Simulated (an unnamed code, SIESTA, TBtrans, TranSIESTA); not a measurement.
**two Ca(111) faces with their outer planes 4.4 Å apart: electron transport**

Which level of theory is enough for the transmission of two Ca(111) faces with their outer planes 4.4 Å apart? The current runs along the third cell vector; the first and last atoms are layers of the leads.

Program: SIESTA 5.4.2, TranSIESTA 5.4.2, TBtrans 5.4.2 and the unnamed code. Level of theory: PBE, numerical atomic orbitals (DZP), PseudoDojo norm-conserving files converted to PSML; other levels are named step by step, in the first sound run; inputs show where later runs differ. Results are calculated unless marked as measured.

### Step 1. The structure

The cell holds 12 atoms: 12 Ca. Cell: a = 3.903 Å, b = 3.903 Å, c = 39.457 Å, α = 90.0°, β = 90.0°, γ = 60.0°. Regions: left electrode layer, 3 atoms (3 Ca); scattering region, 6 atoms (6 Ca); right electrode layer, 3 atoms (3 Ca). The structure's axis is c.

Structure file:

```xyz
12
Lattice="3.9032 0.0000 0.0000 1.9516 3.3803 0.0000 0.0000 0.0000 39.4567" Properties=species:S:1:pos:R:3 pbc="T T T"
Ca    0.0000    0.0000    1.5935
Ca    1.9516    1.1268    4.7805
Ca    3.9032    2.2535    7.9674
Ca    0.0000    0.0000   11.1544
Ca    1.9516    1.1268   14.3414
Ca    3.9032    2.2535   17.5284
Ca    0.0000    0.0000   21.9284
Ca    1.9516    1.1268   25.1153
Ca    3.9032    2.2535   28.3023
Ca    0.0000    0.0000   31.4893
Ca    1.9516    1.1268   34.6762
Ca    3.9032    2.2535   37.8632
```

### Step 2. Bulk run of the lead

The half-infinite leads enter through self-energies, which come from the Hamiltonian of one bulk principal layer. This run also gives the lead's Fermi level, to which the junction is matched.

File ELEC.fdf:

```
SystemLabel ELEC
NumberOfAtoms 3
NumberOfSpecies 1
%block ChemicalSpeciesLabel
  1 20 Ca
%endblock ChemicalSpeciesLabel
LatticeConstant 1.0 Ang
%block LatticeVectors
  3.903229 0.000000 0.000000
  1.951615 3.380296 0.000000
  0.000000 0.000000 9.560920
%endblock LatticeVectors
AtomicCoordinatesFormat Ang
%block AtomicCoordinatesAndAtomicSpecies
  0.000000 0.000000 1.593487 1
  1.951615 1.126765 4.780460 1
  3.903229 2.253531 7.967434 1
%endblock AtomicCoordinatesAndAtomicSpecies
XC.Functional GGA
XC.Authors PBE
PAO.BasisSize DZP
PAO.EnergyShift 0.01 Ry
PAO.SplitNorm 0.15
Mesh.Cutoff 300 Ry
ElectronicTemperature 300 K
Spin non-polarized
MaxSCFIterations 200
SCF.MustConverge true
SCF.DM.Tolerance 0.0001
SCF.H.Tolerance 0.001 eV
SCF.Mixer.Method Pulay
SCF.Mixer.Weight 0.05
SCF.Mixer.History 10
WriteMullikenPop 1
%block kgrid.MonkhorstPack
  8 0 0 0.0
  0 8 0 0.0
  0 0 10 0.0
%endblock kgrid.MonkhorstPack
Diag.ParallelOverK true
TS.HS.Save true
TS.DE.Save true
```

The run is started by

```bash
> OMP_NUM_THREADS=1 mpirun -n 4 siesta ELEC.fdf > dzp.lead.out
```

The program printed:

```text
[set-up: chosen lines alone; mixer, timer, moment and ruler lines and repeats of a warning are left out throughout]
                           *  WELCOME TO SIESTA  *
reinit: Reading from file ELEC.fdf
reinit: System Label: ELEC
Semicore shell(s) with  8 electrons included in the valence for Ca
%block PAO.Basis                 # Define Basis set
# WARNING: This information might be incomplete!
Ca                    4                    # Species label, number of l-shells
 n=3   0   1                         # n, l, Nzeta
   3.189
   1.000
 n=4   0   2                         # n, l, Nzeta
   8.412      6.393
   1.000      1.000
 n=3   1   1                         # n, l, Nzeta
   3.626
   1.000
 n=4   1   1                         # n, l, Nzeta
   8.412
   1.000
%endblock PAO.Basis
siesta: System type = bulk
initatomlists: Number of atoms, orbitals, and projectors:      3    27    54
redata: Spin configuration                          = none
redata: Mesh Cutoff                                 =   300.0000 Ry
redata: Max. number of SCF Iter                     =      200
Total number of electrons:    30.000000
siesta: k-grid: Number of k-points = 360
Attempting to read DM from file... Failed...
InitMesh: MESH = 36 x 36 x 100 = 129600
InitMesh: Mesh cutoff (required, used) =   300.000   302.345 Ry
[...]
iscf     Eharris(eV)        E_KS(eV)     FreeEng(eV)     dDmax    Ef(eV) dHmax(eV)
   scf:    1    -3149.948983    -3156.139180    -3156.144256  0.453976 -3.015260  2.284363
   scf:    2    -3156.177379    -3156.158341    -3156.163428  0.010635 -3.021040  2.142447
   scf:    3    -3156.401813    -3156.292392    -3156.297595  0.144338 -3.104606  0.026425
   scf:    4    -3156.287525    -3156.290177    -3156.295389  0.018648 -3.119076  0.280747
   scf:    5    -3156.294271    -3156.292403    -3156.297604  0.016437 -3.110734  0.015495
   scf:    6    -3156.292416    -3156.292410    -3156.297611  0.000825 -3.110572  0.002522
mix: Pulay -- inversion failed, > SVD [rank/size] 3 / 5
   scf:    7    -3156.292410    -3156.292410    -3156.297611  0.000156 -3.110487  0.000029
   scf:    8    -3156.292410    -3156.292410    -3156.297611  0.000001 -3.110486  0.000026
SCF Convergence by DM+H criterion
max |DM_out - DM_in|         :     0.0000007185
max |H_out - H_in|      (eV) :     0.0000261076
SCF cycle converged after 8 iterations
[...]
siesta: E_KS(eV) =            -3156.2924
[...]
Max    0.000479    constrained
[...]
siesta: Final energy (eV):
siesta:  Band Struct. =    -806.712752
siesta:       Kinetic =    1058.421541
siesta:       Hartree =     788.598044
siesta:         Edftu =       0.000000
siesta:       Eso     =       0.000000
siesta:    Ext. field =       0.000000
siesta:         Exch. =    -551.104997
siesta:         Corr. =     -40.062578
siesta:     Bulk bias =       0.000000
siesta:   Exch.-corr. =    -591.167575
siesta:  Ion-electron =   -2885.791706
siesta:       Ion-ion =   -1526.352713
siesta:       Ekinion =       0.000000
siesta: D3 dispersion =       0.000000
siesta:         Total =   -3156.292410
siesta:         Fermi =      -3.110486
[...]
WARNING: BASIS_ENTHALPY and BASIS_HARRIS_ENTHALPY files are deprecated. They will be removed in future releases.
[...]
Mulliken Atomic Populations:
Atom #   charge [q] valence [e]  Species
     1     0.000008    9.999992  Ca
     2    -0.000016   10.000016  Ca
     3     0.000008    9.999992  Ca
--------------------
 Total     0.000000
[...]
Job completed
Job completed
```

Elapsed: 2.6 s, on 4 MPI ranks of Arm Neoverse V1, shared host; peak memory 0.66 GiB.

This step gave:

| Item | Value |
| --- | --- |
| free energy | -3156.2976 eV |
| Fermi energy | -3.110 eV |
| orbitals | 27 |
| largest coupling past the next principal layer | 0 eV |

SIESTA lists orbital radii in bohr. The longest on the lead's atoms, 8.41 bohr, is 4.45 Å, so two such orbitals overlap up to 8.90 Å; the nearest atoms of layers two apart are 12.95 Å apart. The projectors of the pseudopotentials let the Hamiltonian reach a little farther than the overlap.

The open system couples each principal layer to its neighbours alone. The stored Hamiltonian has no element past the next layer.

### Step 3. The junction at zero bias, case PBE, DZP

This step: PBE, numerical atomic orbitals (DZP), PseudoDojo norm-conserving files converted to PSML; open system by non-equilibrium Green functions (TranSIESTA 5.4.2).

Now the junction itself. A periodic cycle gives a start, then the density is found from Green functions with open boundaries, summed on a complex contour that starts below the deepest valence shell.

File DEV.fdf:

```
SystemLabel DEV
NumberOfAtoms 12
NumberOfSpecies 1
%block ChemicalSpeciesLabel
  1 20 Ca
%endblock ChemicalSpeciesLabel
LatticeConstant 1.0 Ang
%block LatticeVectors
  3.903229 0.000000 0.000000
  1.951615 3.380296 0.000000
  0.000000 0.000000 39.456708
%endblock LatticeVectors
AtomicCoordinatesFormat Ang
%block AtomicCoordinatesAndAtomicSpecies
  0.000000 0.000000 1.593487 1
  1.951615 1.126765 4.780460 1
  3.903229 2.253531 7.967434 1
  0.000000 0.000000 11.154407 1
  1.951615 1.126765 14.341381 1
  3.903229 2.253531 17.528354 1
  0.000000 0.000000 21.928354 1
  1.951615 1.126765 25.115328 1
  3.903229 2.253531 28.302301 1
  0.000000 0.000000 31.489275 1
  1.951615 1.126765 34.676248 1
  3.903229 2.253531 37.863222 1
%endblock AtomicCoordinatesAndAtomicSpecies
XC.Functional GGA
XC.Authors PBE
PAO.BasisSize DZP
PAO.EnergyShift 0.01 Ry
PAO.SplitNorm 0.15
Mesh.Cutoff 300 Ry
ElectronicTemperature 300 K
Spin non-polarized
MaxSCFIterations 200
SCF.MustConverge true
SCF.DM.Tolerance 0.002
SCF.H.Tolerance 0.03 eV
TS.SCF.DM.Tolerance 0.0001
TS.SCF.H.Tolerance 2.205e-04 Ry
SCF.Mixer.Method Pulay
SCF.Mixer.Weight 0.05
SCF.Mixer.History 10
WriteMullikenPop 1
%block kgrid.MonkhorstPack
  8 0 0 0.0
  0 8 0 0.0
  0 0 2 0.0
%endblock kgrid.MonkhorstPack
%block TS.Elecs
  Left
  Right
%endblock TS.Elecs
%block TS.Elec.Left
  HS ELEC.TSHS
  DM-init bulk
  chemical-potential Left
  semi-inf-direction -A3
  electrode-position 1
  bulk true
  Eta 0.0001 eV
  Out-of-core true
  tbt.Out-of-core false
%endblock TS.Elec.Left
%block TS.Elec.Right
  HS ELEC.TSHS
  DM-init bulk
  chemical-potential Right
  semi-inf-direction +A3
  electrode-position end -1
  bulk true
  Eta 0.0001 eV
  Out-of-core true
  tbt.Out-of-core false
%endblock TS.Elec.Right
%block TS.ChemPots
  Left
  Right
%endblock TS.ChemPots
%block TS.ChemPot.Left
  mu V/2
  contour.eq
    begin
      C-Left
      T-Left
    end
%endblock TS.ChemPot.Left
%block TS.Contour.C-Left
  part circle
  from -70.0 eV + V/2 to -10 kT + V/2
  points 40
  method g-legendre
%endblock TS.Contour.C-Left
%block TS.Contour.T-Left
  part tail
  from prev to inf
  points 10
  method g-fermi
%endblock TS.Contour.T-Left
%block TS.ChemPot.Right
  mu -V/2
  contour.eq
    begin
      C-Right
      T-Right
    end
%endblock TS.ChemPot.Right
%block TS.Contour.C-Right
  part circle
  from -70.0 eV - V/2 to -10 kT - V/2
  points 40
  method g-legendre
%endblock TS.Contour.C-Right
%block TS.Contour.T-Right
  part tail
  from prev to inf
  points 10
  method g-fermi
%endblock TS.Contour.T-Right
TS.Elecs.Neglect.Principal true
TS.Contours.Eq.Pole 2.5 eV
%block TS.Contours.nEq
  neq
%endblock TS.Contours.nEq
%block TS.Contour.nEq.neq
  part line
  from -|V|/2 - 5 kT to |V|/2 + 5 kT
  delta 0.02 eV
  method mid-rule
%endblock TS.Contour.nEq.neq
Diag.ParallelOverK true
SaveElectrostaticPotential true
DM.UseSaveDM true
SolutionMethod transiesta
TS.Voltage 0 eV
TS.SCF.dQ.Converge false
TS.Contours.nEq.Eta 0.005 eV
```

The run is started by

```bash
> OMP_NUM_THREADS=1 mpirun -n 4 siesta DEV.fdf > dzp.scf0.out
```

The program printed:

```text
[set-up: chosen lines alone; mixer, timer, moment and ruler lines and repeats of a warning are left out throughout]
                           *  WELCOME TO SIESTA  *
reinit: Reading from file DEV.fdf
reinit: System Label: DEV
Semicore shell(s) with  8 electrons included in the valence for Ca
# WARNING: This information might be incomplete!
siesta: System type = bulk
initatomlists: Number of atoms, orbitals, and projectors:     12   108   216
redata: Spin configuration                          = none
redata: Mesh Cutoff                                 =   300.0000 Ry
redata: Max. number of SCF Iter                     =      200
Total number of electrons:   120.000000
siesta: k-grid: Number of k-points = 77
Electrode: Left has very few k-points in the semi-infinite direction, at least 20 is recommended.
ts: Voltage                                         =    0.0000 Volts
ts: Electronic temperature                          =  300.000000 K
ts: Solution method                                 =    BTD
ts:           >> Electrodes <<
ts: >> Left
ts:   Semi-infinite direction for electrode         = negative wrt. E3
ts:   Chemical shift                                =    0.000000 eV
ts:   Electronic temperature                        =  300.000000 K
ts:   Bulk H, S in electrode region                 =    T
ts: >> Right
ts:   Semi-infinite direction for electrode         = positive wrt. E3
ts:   Chemical shift                                =    0.000000 eV
ts:   Electronic temperature                        =  300.000000 K
ts:   Bulk H, S in electrode region                 =    T
ts:            >> Residual contour <<
ts:    Number of poles                              =   16
ts:          >> Equilibrium contour <<
 Left principal cell is perfect!
 Right principal cell is perfect!
Attempting to read DM, EDM from TSDE file... Failed...
Attempting to read DM from file... Failed...
transiesta: Initialization run using siesta
InitMesh: MESH = 36 x 36 x 432 = 559872
InitMesh: Mesh cutoff (required, used) =   300.000   313.471 Ry
[...]
iscf     Eharris(eV)        E_KS(eV)     FreeEng(eV)     dDmax    Ef(eV) dHmax(eV)
   scf:    1   -12598.315743   -12623.444536   -12623.460543  0.620412 -2.970260 15.193904
   scf:    2   -12581.030746   -12611.824150   -12611.840247  0.289587 -3.242067 50.242831
   scf:    3   -12624.614554   -12624.405393   -12624.421593  0.254685 -3.007402  3.503778
   scf:    4   -12624.280106   -12624.387480   -12624.403839  0.031129 -3.012474  6.684342
   scf:    5   -12624.931212   -12624.692637   -12624.709514  0.090420 -3.133503  3.542074
   scf:    6   -12625.101878   -12624.930005   -12624.946683  0.112374 -3.383821  1.541824
   scf:    7   -12624.748811   -12624.904765   -12624.920341  0.079447 -3.429122  1.917299
   scf:    8   -12624.983945   -12624.952964   -12624.968730  0.021938 -3.437220  0.910265
   scf:    9   -12624.782140   -12624.919715   -12624.935891  0.053117 -3.456641  1.711582
   scf:   10   -12624.729828   -12624.916635   -12624.932509  0.075345 -3.435079  1.857411
   scf:   11   -12624.966072   -12624.945838   -12624.961590  0.013283 -3.441709  1.085045
   scf:   12   -12624.970115   -12624.966354   -12624.982358  0.022694 -3.455783  0.072223
   scf:   13   -12624.966354   -12624.966508   -12624.982538  0.002642 -3.458094  0.063988
   scf:   14   -12624.966417   -12624.966509   -12624.982539  0.001209 -3.459488  0.066688
   scf:   15   -12624.966527   -12624.966531   -12624.982565  0.000449 -3.460914  0.004232
SCF Convergence by DM+H criterion
max |DM_out - DM_in|         :     0.0004489424
max |H_out - H_in|      (eV) :     0.0042323352
SCF cycle converged after 15 iterations
[...]
*  WELCOME TO TRANSIESTA  *
[...]
transiesta: Initializing bulk DM in electrodes.
[...]
transiesta: Charge distribution, target =    120.00000
Total charge                  [Q]  :    119.98622
Device                        [D]  :     59.77710
Left                          [E1] :    29.77699
Left                 / device [C1] :     0.21606
Right                         [E2] :    29.77699
Right                / device [C2] :     0.21606
Other                         [O]  :      0.22301
Excess charge                [dQ]  : -1.37819E-02
ts-q:         D        E1        C1        E2        C2         dQ
ts-q:    59.829    29.777     0.247    29.777     0.247  0.992E-01
[...]
iscf     Eharris(eV)        E_KS(eV)     FreeEng(eV)     dDmax    Ef(eV) dHmax(eV)
ts-scf:    1   -15285.375211   -15284.793358   -15284.793358  0.013054 -3.460914  1.379804
ts-q:    59.567    29.777     0.157    29.777     0.158 -0.340E+00
ts-scf:    2   -15277.471400   -15282.326651   -15282.326651  0.079135 -3.460914  6.809019
ts-q:    59.796    29.777     0.219    29.777     0.218  0.104E-01
ts-scf:    3   -15285.890490   -15284.255093   -15284.255093  0.070312 -3.460914  0.863493
ts-q:    59.782    29.777     0.223    29.777     0.224  0.593E-02
ts-scf:    4   -15284.327703   -15284.294922   -15284.294922  0.006327 -3.460914  0.057788
ts-q:    59.782    29.777     0.223    29.777     0.221  0.333E-02
ts-scf:    5   -15284.251206   -15284.273641   -15284.273641  0.001057 -3.460914  0.083168
ts-q:    59.782    29.777     0.221    29.777     0.221  0.111E-02
ts-scf:    6   -15284.233790   -15284.254213   -15284.254213  0.000979 -3.460914  0.025548
ts-q:    59.785    29.777     0.222    29.777     0.222  0.623E-02
ts-scf:    7   -15284.306269   -15284.279364   -15284.279364  0.001410 -3.460914  0.054962
ts-q:    59.784    29.777     0.221    29.777     0.221  0.302E-02
ts-scf:    8   -15284.235642   -15284.258124   -15284.258124  0.000674 -3.460914  0.012021
ts-q:    59.779    29.777     0.218    29.777     0.218 -0.808E-02
ts-scf:    9   -15284.122132   -15284.192870   -15284.192870  0.001792 -3.460914  0.148258
ts-q:    59.784    29.777     0.221    29.777     0.221  0.406E-02
ts-scf:   10   -15284.341583   -15284.265125   -15284.265125  0.002144 -3.460914  0.020625
ts-q:    59.784    29.777     0.220    29.777     0.220  0.115E-02
ts-scf:   11   -15284.220449   -15284.243363   -15284.243363  0.000630 -3.460914  0.019680
ts-q:    59.783    29.777     0.220    29.777     0.220  0.833E-03
ts-scf:   12   -15284.249646   -15284.246574   -15284.246574  0.000524 -3.460914  0.025366
ts-q:    59.784    29.777     0.221    29.777     0.221  0.247E-02
ts-scf:   13   -15284.264864   -15284.255408   -15284.255408  0.000383 -3.460914  0.000217
ts-q:    59.784    29.777     0.221    29.777     0.221  0.247E-02
ts-scf:   14   -15284.255645   -15284.255525   -15284.255525  0.000003 -3.460914  0.000113
SCF Convergence by DM+H criterion
max |DM_out - DM_in|         :     0.0000033051
max |H_out - H_in|      (eV) :     0.0001129057
     Q(TS) - Q(dev)          :     0.0024740302
SCF cycle converged after 14 iterations
[...]
siesta: E_KS(eV) =           -12625.0239
[...]
Max    0.657618    constrained
[...]
Max    0.657618    constrained
[...]
transiesta: Charge distribution, target =    120.00000
Total charge                  [Q]  :    120.00247
Device                        [D]  :     59.78376
Left                          [E1] :    29.77699
Left                 / device [C1] :     0.22086
Right                         [E2] :    29.77699
Right                / device [C2] :     0.22087
Other                         [O]  :      0.22301
Excess charge                [dQ]  :  2.47403E-03
[...]
siesta: Final energy (eV):
siesta:  Band Struct. =   -3272.544638
siesta:       Kinetic =    4231.955113
siesta:       Hartree =    3451.996887
siesta:         Edftu =       0.000000
siesta:       Eso     =       0.000000
siesta:    Ext. field =       0.000000
siesta:         Exch. =   -2203.676453
siesta:         Corr. =    -160.045128
siesta:     Bulk bias =       0.000000
siesta:   Exch.-corr. =   -2363.721580
siesta:  Ion-electron =  -12183.606366
siesta:       Ion-ion =   -5761.647966
siesta:       Ekinion =       0.000000
siesta: D3 dispersion =       0.000000
siesta:         Total =  -12625.023913
ts:         E-dN  =       0.000000
ts:     Band Stru =   -1635.294782
ts:       Kinetic =    2116.317873
ts:      Ion-elec =  -12727.200737
ts:         Total =  -15284.255525
siesta:         Fermi =      -3.460914
siesta: Atomic forces (eV/Ang):
siesta:      1    0.000000    0.000000    0.000262
siesta:      2   -0.000000    0.000000    0.017530
siesta:      3    0.000003    0.000001    0.004854
siesta:      4   -0.000001   -0.000001   -0.000223
siesta:      5   -0.000001    0.000000    0.029521
siesta:      6    0.000004    0.000002    0.657618
siesta:      7   -0.000003   -0.000002   -0.657612
siesta:      8   -0.000000    0.000001   -0.029533
siesta:      9    0.000001    0.000000    0.000232
siesta:     10   -0.000003   -0.000002   -0.004856
siesta:     11   -0.000000    0.000000   -0.017529
siesta:     12    0.000000   -0.000000   -0.000265
siesta: ----------------------------------------
siesta:    Tot   -0.000000   -0.000000   -0.000001
[...]
WARNING: BASIS_ENTHALPY and BASIS_HARRIS_ENTHALPY files are deprecated. They will be removed in future releases.
[...]
Mulliken Atomic Populations:
Atom #   charge [q] valence [e]  Species
     1     0.000008    9.999992  Ca
     2    -0.000132   10.000132  Ca
     3     0.001198    9.998802  Ca
     4    -0.006244   10.006244  Ca
     5     0.018547    9.981453  Ca
     6    -0.014613   10.014613  Ca
     7    -0.014618   10.014618  Ca
     8     0.018549    9.981451  Ca
     9    -0.006243   10.006243  Ca
    10     0.001196    9.998804  Ca
    11    -0.000132   10.000132  Ca
    12     0.000008    9.999992  Ca
--------------------
 Total    -0.002474
[...]
Job completed
Job completed
```

Run time: 20 s. Hardware: 4 MPI ranks; peak memory 0.8 GiB.

This step gave:

```yaml
orbitals: 108
excess_charge_of_the_open_region: 0.00247 e
```

The open region is not held to a fixed charge; it ends 0.0025 electron over neutrality, which is small.

[end of part 1 of 4]

[Logs are printed without paths, hosts, clocks, repeated set-up lines and the standing remarks that a program may print on its own settings, such as how far it seeks lower states.]

[Hosts, paths, dates, database ids (printed as entryN), source tags and the programs' standing remarks are cut or masked in the printed files.]

[The hand estimate by Mott's formula is printed only where it lies within 25 % of the full integral.]
